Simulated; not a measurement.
# Alpha-Ga2Se3 ferroelectric layer bilayer (AB) in a perpendicular field

Aim: how the alpha-Ga2Se3 ferroelectric layer bilayer (AB) screens a field along its normal, and what the field does to its bands. A positive field points along +c.

Calculated with an electronic-structure code; plane-wave DFT, PBE-D3(BJ), built-in PAW.

This is a report of a sequence of runs, with most program output left out.

### Step 1. The starting structure

The cell holds 10 atoms: 6 Se and 4 Ga. Cell: a = 3.840 Å, b = 3.840 Å, c = 63.440 Å, α = 90.0°, β = 90.0°, γ = 120.0°. Regions: layer 1: alpha-Ga2Se3 ferroelectric layer, 5 atoms (3 Se and 2 Ga); layer 2: alpha-Ga2Se3 ferroelectric layer, 5 atoms (3 Se and 2 Ga). Vacuum lies along c.

### Step 2. Relaxing the slab

The starting cell is a guess, so the in-plane lattice and the atoms are relaxed first, with the slab cut off from its images along the normal.

Contents of input.yaml:

```yaml
crystal:
  lattice:
    - [3.84, 0.0, 0.0]
    - [-1.92, 3.3255375505, 0.0]
    - [0.0, 0.0, 63.4402968873]
  atoms:
    - { symbol: Se, position: [0.0, 0.0, 0.3720033032] }
    - { symbol: Ga, position: [0.3333333333, 0.6666666667, 0.3915416108] }
    - { symbol: Se, position: [0.3333333333, 0.6666666667, 0.4296877122] }
    - { symbol: Ga, position: [0.6666666667, 0.3333333333, 0.4558640149] }
    - { symbol: Se, position: [0.0, 0.0, 0.4755675796] }
    - { symbol: Se, position: [0.6666666667, 0.3333333333, 0.5244324204] }
    - { symbol: Ga, position: [0.0, 0.0, 0.543970728] }
    - { symbol: Se, position: [0.0, 0.0, 0.5821168294] }
    - { symbol: Ga, position: [0.3333333333, 0.6666666667, 0.608293132] }
    - { symbol: Se, position: [0.6666666667, 0.3333333333, 0.6279966968] }
  periodic: [true, true, false]
kpoints:
  mp_grid: { grid: [12, 12, 1] }
hamiltonian:
  xc: pbe
  dispersion: d3bj
scf:
  occupations: { method: fermi_dirac, width: 0.05 }
  convergence: { dr2_threshold: 1.0e-09 }
relax:
  f_tol: 0.004
  max_steps: 90
  cell: {}
output:
  write_potential: true
  write_density: true
  volumetric_format: npy
```

Command:

```sh
$ dft run input.yaml --threads 4 --pin off --max-ram 8192MiB --backend cpu --events-out ev --progress --plain --runs-dir out
```

Elapsed: 9 min, on 4 threads of Intel Xeon at 2.50GHz (Skylake/Cascade Lake), shared host; peak memory 2.3 GiB; 32 min of CPU time.

Step by step:

```tsv
step	energy less that of the first step (eV)	largest force component (eV/Å)	volume (Å³)
1	0.0000	0.8088	810.14
2	-0.1709	0.4500	799.49
3	-0.2195	0.1604	790.69
4	-0.2217	0.0850	790.38
5	-0.2225	0.0041	789.63
6	-0.2225	0.0003	789.52
7*	-0.2214	0.0004	789.52
```

Relaxation steps marked * repeat the geometry before them on a plane-wave basis chosen anew for their cell, so energy and pressure can jump there.

Forces are held to the 6 operations that the run works with; a distortion that breaks them can't arise in this run.

```tsv
cell as run	before	after	change
a (Å)	3.840	3.791	-1.3 %
b (Å)	3.840	3.791	-1.3 %
```

The atoms that moved most (Å, along periodic axes as changes of fractional coordinates times the final cell, across vacuum about the mean position):

```tsv
atom	dx	dy	dz	length
Se1	0.000	0.000	0.247	0.247
Ga9	0.000	0.000	-0.195	0.195
Se10	0.000	0.000	-0.188	0.188
Ga2	0.000	0.000	0.160	0.160
Se8	0.000	0.000	-0.123	0.123
Se3	0.000	0.000	0.084	0.084
Ga7	0.000	0.000	-0.048	0.048
Se6	0.000	0.000	0.044	0.044
```

Numbers from this step:

| Property | Result |
| --- | --- |
| energy at zero smearing | -47954.4297 eV |

The lattice constant a goes from 3.840 to 3.791 Å.

### Step 3. Single point, field 0, start network

A sawtooth potential applies the field, turning back in the middle of the vacuum. With the dipole correction the typed value is the field outside the slab. The induced dipole is small, so the SCF threshold is tight.

The cell differs from the one that the last finished run ended in (c 63.440 → 33.805 Å).

Contents of input.yaml:

```yaml
crystal:
  lattice:
    - [3.7908336998, 0.0, 0.0]
    - [-1.8954168499, 3.2829582855, 0.0]
    - [0.0, 0.0, 33.8054350754]
  atoms:
    - { symbol: Se, position: [0.0, 0.0, 0.2662293794] }
    - { symbol: Ga, position: [0.3333333333, 0.6666666667, 0.3003261051] }
    - { symbol: Se, position: [0.3333333333, 0.6666666667, 0.3696607498] }
    - { symbol: Ga, position: [0.6666666667, 0.3333333333, 0.4165367313] }
    - { symbol: Se, position: [0.0, 0.0, 0.4536503348] }
    - { symbol: Se, position: [0.6666666667, 0.3333333333, 0.5463005326] }
    - { symbol: Ga, position: [0.0, 0.0, 0.5802346685] }
    - { symbol: Se, position: [0.0, 0.0, 0.6495888707] }
    - { symbol: Ga, position: [0.3333333333, 0.6666666667, 0.6965953955] }
    - { symbol: Se, position: [0.6666666667, 0.3333333333, 0.7337706206] }
kpoints:
  mp_grid: { grid: [12, 12, 1] }
  band_path:
    path: [[0, 0, 0], [0.5, 0, 0], [0.33333333, 0.33333333, 0], [0, 0, 0]]
    npoints: 16
hamiltonian:
  xc: pbe
  dispersion: d3bj
scf:
  occupations: { method: fermi_dirac, width: 0.02585 }
  convergence: { dr2_threshold: 1.0e-10 }
efield:
  axis: 3
  dipole_correction: true
  ramp_position: 0.97
  ramp_width: 0.06
  amplitude: 0
output:
  dos: { projected: true, e_range: [-6, 5] }
  write_potential: true
  write_density: true
  volumetric_format: npy
  elf: true
```

Elapsed: 99 s, on 4 threads; peak memory 2 GiB; 5.8 min of CPU time.

This step gave:

- energy at zero smearing: -47954.4318 eV
- dipole along the normal: -0.1453 e·Å
- gap along the path: 0.09018 eV
- smallest direct gap along the path: 0.297 eV
- step between the vacuum levels: 2.113 eV
- ionisation energy, upper face: 6.003 eV
- electron affinity, upper face: 5.913 eV
- ionisation energy, lower face: 3.890 eV
- gap, the smaller of path and mesh: 0.09018 eV

Running mean over a fixed 2.7 Å (it still follows the layers) of the planar mean; the ramp of the sawtooth is left out. Table of electron's electrostatic potential energy less the Fermi level by z:

z (Å), electron's electrostatic potential energy less the Fermi level (eV) and a bar from the least value:
```
        4       3.82 ########################
        5       3.82 ########################
        6       3.78 ########################
        7       3.04 ######################
        8      -0.04 #############
        9      -3.96 ##
       10      -4.56 
       11      -2.68 #####
       12      -1.67 ########
       13      -3.33 ####
       14      -4.47 
       15      -3.65 ###
       16      -0.35 ############
       17       1.02 ################
       18      -1.42 #########
       19      -4.09 #
       20      -2.57 ######
       21      -0.91 ##########
       22      -1.28 #########
       23      -3.18 ####
       24      -3.35 ###
       25      -0.94 ##########
       26       2.87 #####################
       27       5.49 #############################
       28       5.91 ##############################
       29       5.93 ##############################
       30       5.93 ##############################
```

The density of states has structure finer than the step of the table below, so its rows give means over 0.25 eV, whole bins alone (the curve runs from -6 to 1.99 eV). Peaks (eV: height): -4.240: 8.53, -3.790: 9.79, -3.600: 9.39, -2.470: 8.86, -1.640: 12.9, -1.180: 12.9, -0.650: 11.8.

Density of states against energy, zero at the Fermi level of the run, which the smearing sets inside the gap; means over each step:

```tsv
energy (eV)	density of states (states/eV a cell)
-5.75	1.23
-5.50	1.62
-5.25	5.25
-5.00	3.63
-4.75	3.98
-4.50	4.50
-4.25	6.53
-4.00	5.76
-3.75	6.79
-3.50	7.47
-3.25	6.45
-3.00	6.42
-2.75	6.60
-2.50	7.19
-2.25	6.28
-2.00	5.61
-1.75	5.88
-1.50	6.70
-1.25	7.18
-1.00	2.86
-0.75	3.57
-0.50	3.48
-0.25	2.30
0.00	0.211
0.25	0.959
0.50	1.44
0.75	2.57
1.00	4.59
1.25	2.74
1.50	3.70
1.75	4.69
```

Projected DOS per atom over height of the atomic layer and energy from the Fermi level. Layers: Se Ga Se Ga Se Se Ga Se Ga Se from below.

Ten even steps from '0' (0.00 states/eV) to '9' (2.14 states/eV), each cell a mean:
```
1211134132
2311101011
3413200000
2312100000
0101100000
0000000100
0000000705
0000000607
0030210419
0080720315
0040630314
1031641423
2041571423
4041472212
7142341111
8131342312
6211152311
3121232322
4231210000
5353300000
2111000000
0000000011
```
Columns: height of the atomic layer (Å) from 9 to 24.8 (not evenly spaced); rows upwards: energy from the Fermi level (eV) from -5.96 to 1.96.

The electronic bands at the labelled points (eV, zero at the Fermi level of the run, which the smearing sets inside the gap):

```tsv
point	band 71	band 72	band 73	band 74	band 75	band 76	band 77	band 78
Γ	-0.41	-0.41	-0.28	-0.28	0.02	0.80	1.50	1.98
halfway	-1.55	-1.14	-1.13	-0.14	0.78	1.42	1.78	2.35
M	-2.15	-1.37	-1.13	-0.37	0.09	0.51	1.10	1.51
halfway	-2.49	-1.70	-1.51	-0.66	0.79	1.19	1.78	2.22
K	-2.57	-2.16	-1.61	-0.62	0.94	1.42	1.89	2.47
halfway	-1.66	-1.33	-0.99	-0.74	1.19	1.89	2.19	2.84
Γ	-0.41	-0.41	-0.28	-0.28	0.02	0.80	1.50	1.98
```

ELF in the ca plane at fractional y = 0.000, with atoms of Se and Ga within 0.2 Å of it. It is the smooth field of the valence electrons, not physical close to the nuclei.

Values, 6 rows by 16 columns, each cell a mean:
```
0.00 0.00 0.00 0.00 0.03 0.40 0.83 0.59 0.66 0.16 0.06 0.06 0.33 0.61 0.74 0.39
0.00 0.00 0.00 0.00 0.01 0.16 0.57 0.71 0.57 0.18 0.37 0.43 0.28 0.67 0.67 0.15
0.00 0.00 0.00 0.00 0.00 0.01 0.08 0.23 0.27 0.27 0.62 0.72 0.26 0.27 0.14 0.12
0.00 0.00 0.00 0.00 0.00 0.03 0.19 0.38 0.34 0.25 0.57 0.67 0.26 0.39 0.29 0.10
0.00 0.00 0.00 0.00 0.02 0.25 0.71 0.75 0.64 0.17 0.24 0.28 0.30 0.72 0.76 0.23
0.00 0.00 0.00 0.00 0.04 0.44 0.85 0.47 0.63 0.16 0.03 0.03 0.34 0.51 0.68 0.43
```
Columns run along c (16.0 Å, from fractional 0.05 to 0.52 of the cell), rows up along a (3.8 Å). Atoms in or near the plane, at fractional coordinates: Se at (0.27, 0.00), Se at (0.45, 0.00).

Valence density in the ca plane at fractional y = 0.000, with atoms of Se and Ga within 0.2 Å of it. It is the smooth field of the valence electrons, not physical close to the nuclei.

Ten steps, logarithmic in the rise over the least value, from '0' (0 e/Å³) to '9' (34 e/Å³), each cell a mean:
```
00000000000000000024885210000000000137863100
00000000000000000012442110000000000123431000
00000000000000000001111100000000000111110000
00000000000000000000011100000111110111000000
00000000000000000000000000000111111100000000
00000000000000000000000000000111111100000000
00000000000000000000111100000011000111110000
00000000000000000011222100000000000112221000
00000000000000000013664210000000000135652100
00000000000000000125996210000000000148973100
```
Columns run along c (16.0 Å, from fractional 0.05 to 0.52 of the cell), rows up along a (3.8 Å). Atoms in or near the plane, at fractional coordinates: Se at (0.27, 0.00), Se at (0.45, 0.00).

Electrostatic potential energy in the ca plane at fractional y = 0.000, with atoms of Se and Ga within 0.2 Å of it. With pseudopotentials it is smooth inside the atoms' cores, unlike the true potential.

Values in eV, 6 rows by 16 columns, each cell a mean:
```
  7   7   7   7   7   7  -1 -12  -8   5   6   6   3 -12 -11   5
  7   7   7   7   7   7   5  -5  -1   4   5   4   3  -3  -1   6
  7   7   7   7   7   7   6   4  -1   2   3   1   0   2   6   6
  7   7   7   7   7   7   6   3   0   2   3   2   0   2   5   6
  7   7   7   7   7   7   3 -11  -3   4   6   5   3  -8  -5   6
  7   7   7   7   7   7  -2  -9  -9   5   6   6   3 -11 -10   5
```
Columns run along c (16.0 Å, from fractional 0.05 to 0.52 of the cell; values clipped at the 3rd and 97th percentile), rows up along a (3.8 Å). Atoms in or near the plane, at fractional coordinates: Se at (0.27, 0.00), Se at (0.45, 0.00).

The gap is 0.09 eV, with the valence edge 6.00 eV and the conduction edge 5.91 eV under the upper vacuum level.

### Step 4. Single point, field 0.1 V/Å

Edit input.yaml of step 3 so:

```diff
@@ -30,7 +30,6 @@
   dipole_correction: true
-  ramp_position: 0.97
-  ramp_width: 0.06
-  amplitude: 0
+  ramp_position: 0.9675
+  ramp_width: 0.0651
+  amplitude: 0.1
 output:
-  dos: { projected: true, e_range: [-6, 5] }
   write_potential: true
@@ -38,2 +37 @@
   volumetric_format: npy
-  elf: true
```

It took 1.7 min on 4 threads; peak memory 1.7 GiB.

The dipole is -0.0247 e·Å, 0.121 e·Å from its value without field, and the gap 0.044 eV.

### Step 5. Atoms held, field -0.1 V/Å

Edit input.yaml of step 4 so:

```diff
@@ -32,3 +32,3 @@
   ramp_width: 0.0651
-  amplitude: 0.1
+  amplitude: -0.1
 output:
```

The job ended after 92 s (4 threads; peak memory 1.7 GiB).

The dipole is -0.264 e·Å, -0.119 e·Å from its value without field, and the gap 0.156 eV.

### Step 6. Atoms held, field 0.2 V/Å

Edit input.yaml of step 5 so:

```diff
@@ -32,3 +32,3 @@
   ramp_width: 0.0651
-  amplitude: -0.1
+  amplitude: 0.2
 output:
```

Run time: 97 s. Hardware: 4 threads; peak memory 1.7 GiB; 6.2 min of CPU time.

The dipole is 0.0964 e·Å, 0.242 e·Å from its value without field.

### Step 7. Single point, field 0.3 V/Å

Edit input.yaml of step 6 so:

```diff
@@ -30,5 +30,5 @@
   dipole_correction: true
-  ramp_position: 0.9675
-  ramp_width: 0.0651
-  amplitude: 0.2
+  ramp_position: 0.9653
+  ramp_width: 0.0693
+  amplitude: 0.3
 output:
```

The job ended after 99 s (4 threads; peak memory 1.7 GiB).

The dipole is 0.218 e·Å, 0.363 e·Å from its value without field.

### Step 8. Response, atoms held

This step: plane-wave DFT, PBE-D3(BJ), built-in PAW; response to a field along the normal, atoms held.

The dipoles give the slope, and the difference of two potentials shows where the field is screened.

Numbers from this step:

| Property | Result |
| --- | --- |
| equivalent conductor thickness p/(ε₀AE) | 17.42 Å |
| distance between the outer atoms | 15.81 Å |

The dipole of the cell by applied field:

```tsv
applied field (V/Å)	dipole of the cell (e·Å)
-0.100	-0.264
0.000	-0.145
0.100	-0.0247
0.200	0.0964
0.300	0.218
```

Local field over the applied field, running mean. From the potentials at -0.1 and 0.1 V/Å; running mean over 2.8 Å. Table of local field over applied field by z:

z (Å), local field over applied field and a bar:
```
      4.5      0.998 ##############################
      5.0      0.994 ##############################
      5.5      0.982 #############################
      6.0      0.953 #############################
      6.5      0.888 ###########################
      7.0      0.773 #######################
      7.5      0.625 ###################
      8.0      0.464 ##############
      8.5      0.301 #########
      9.0      0.169 #####
      9.5      0.091 ##
     10.0      0.058 #
     10.5      0.045 #
     11.0      0.043 #
     11.5      0.042 #
     12.0      0.034 #
     12.5      0.029 #
     13.0      0.026 
     13.5      0.021 
     14.0      0.023 
     14.5      0.031 #
     15.0      0.041 #
     15.5      0.058 #
     16.0      0.081 ##
     16.5      0.097 ###
     17.0      0.100 ###
     17.5      0.091 ##
     18.0      0.070 ##
     18.5      0.047 #
     19.0      0.031 #
     19.5      0.021 
     20.0      0.015 
     20.5      0.012 
     21.0      0.011 
     21.5      0.015 
     22.0      0.028 #
     22.5      0.035 #
     23.0      0.035 #
     23.5      0.045 #
     24.0      0.070 ##
     24.5      0.120 ###
     25.0      0.222 ######
     25.5      0.371 ###########
     26.0      0.540 ################
     26.5      0.700 #####################
     27.0      0.835 #########################
     27.5      0.926 ############################
     28.0      0.972 #############################
     28.5      0.990 ##############################
     29.0      0.997 ##############################
     29.5      0.999 ##############################
```

The induced electron density oscillates, so the rows of the table below give means over windows of 1 Å about each position, cut where the curve ends. Its maxima inside the range that stand out by 2 % of the span (Å: e/Å³ per V/Å): 7.9: 0.00339, 11.1: 4.9e-4, 12.4: 4.9e-4, 14.4: 4.7e-4, 17.6: 7.7e-4, 20.6: 4.2e-4, 23.7: 9.9e-4. Its minima: 10.1: -0.0011, 11.8: 9.2e-5, 13.2: -7.8e-4, 16.2: -8.0e-4, 19.7: -4.2e-4, 22.7: -9.4e-4, 25.8: -0.00335.

Electrons, planar mean, per unit field. Table of induced electron density by z; means over each step:

```tsv
z (Å)	induced electron density (e/Å³ per V/Å)
5	2.7e-5
6	2.2e-4
7	0.00133
8	0.00287
9	0.00104
10	-4.3e-4
11	2.2e-4
12	2.8e-4
13	-3.5e-4
14	2.4e-4
15	-9.1e-5
16	-6.2e-4
17	1.5e-4
18	5.4e-4
19	-9.5e-6
20	-3.8e-5
21	2.0e-4
22	-3.0e-4
23	-1.4e-4
24	2.9e-4
25	-0.00152
26	-0.00287
27	-9.1e-4
28	-1.3e-4
29	-1.4e-5
```

The smaller of the gaps on the path and on the k-mesh, counted as 0 under 0.03 eV. Table of gap by applied field:

```tsv
applied field (V/Å)	gap (eV)
-0.100	0.156
0.000	0.0902
0.100	0.044
0.200	0
0.300	0
```

By hand: between -0.1 and 0.1 V/Å the dipole changes by 0.2396 e·Å, a slope of 1.198 e·Å²/V. A perfect conductor of thickness t has p = ε₀AEt, so t = 180.95 × 1.198 / 12.445 = 17.42 Å (e/ε₀ = 180.95 V·Å, A in Å²).

The induced dipole is that of a conductor 17.42 Å thick.

### Step 9. Results

| Quantity | Value |
| --- | --- |
| gap without field | 0.0902 eV |
| ionisation energy, upper face | 6.00 eV |
| electron affinity, upper face | 5.91 eV |
| step between the vacuum levels | 2.11 eV |
| equivalent conductor thickness, atoms held | 17.4 Å |

**Reading.** The induced dipole equals that of a perfect conductor 17.42 Å thick, while the outer atoms lie 15.81 Å apart; an out-of-plane ε follows only once a thickness t is chosen, by 1 − 1/ε = 17.42 Å / t. The two faces differ: the vacuum level above lies 2.11 eV higher than the one below. The gap of 0.09 eV is closed at 0.3 V/Å. With the field reversed the gap is 0.16 eV at -0.1 V/Å. Semilocal functionals give gaps that are too small, and excitons are not included. Spin-orbit coupling is left out.

[Logs are printed without paths, hosts, clocks, repeated set-up lines and the standing remarks that a program may print on its own settings, such as how far it seeks lower states.]

[Hosts, paths, dates, database ids (printed as entryN), source tags and the programs' standing remarks are cut or masked in the printed files.]

[Maps of the electrostatic potential energy from the program leave out the sawtooth potential of an applied field or a dipole correction, so their vacuum need not be flat; planar profiles and work functions include it.]

[The density of states shown here was stored with 400 of the rows of the run's finer table, so its peaks can read low, often by over a quarter, or be missed, and its means over a window can be off by a tenth or more.]
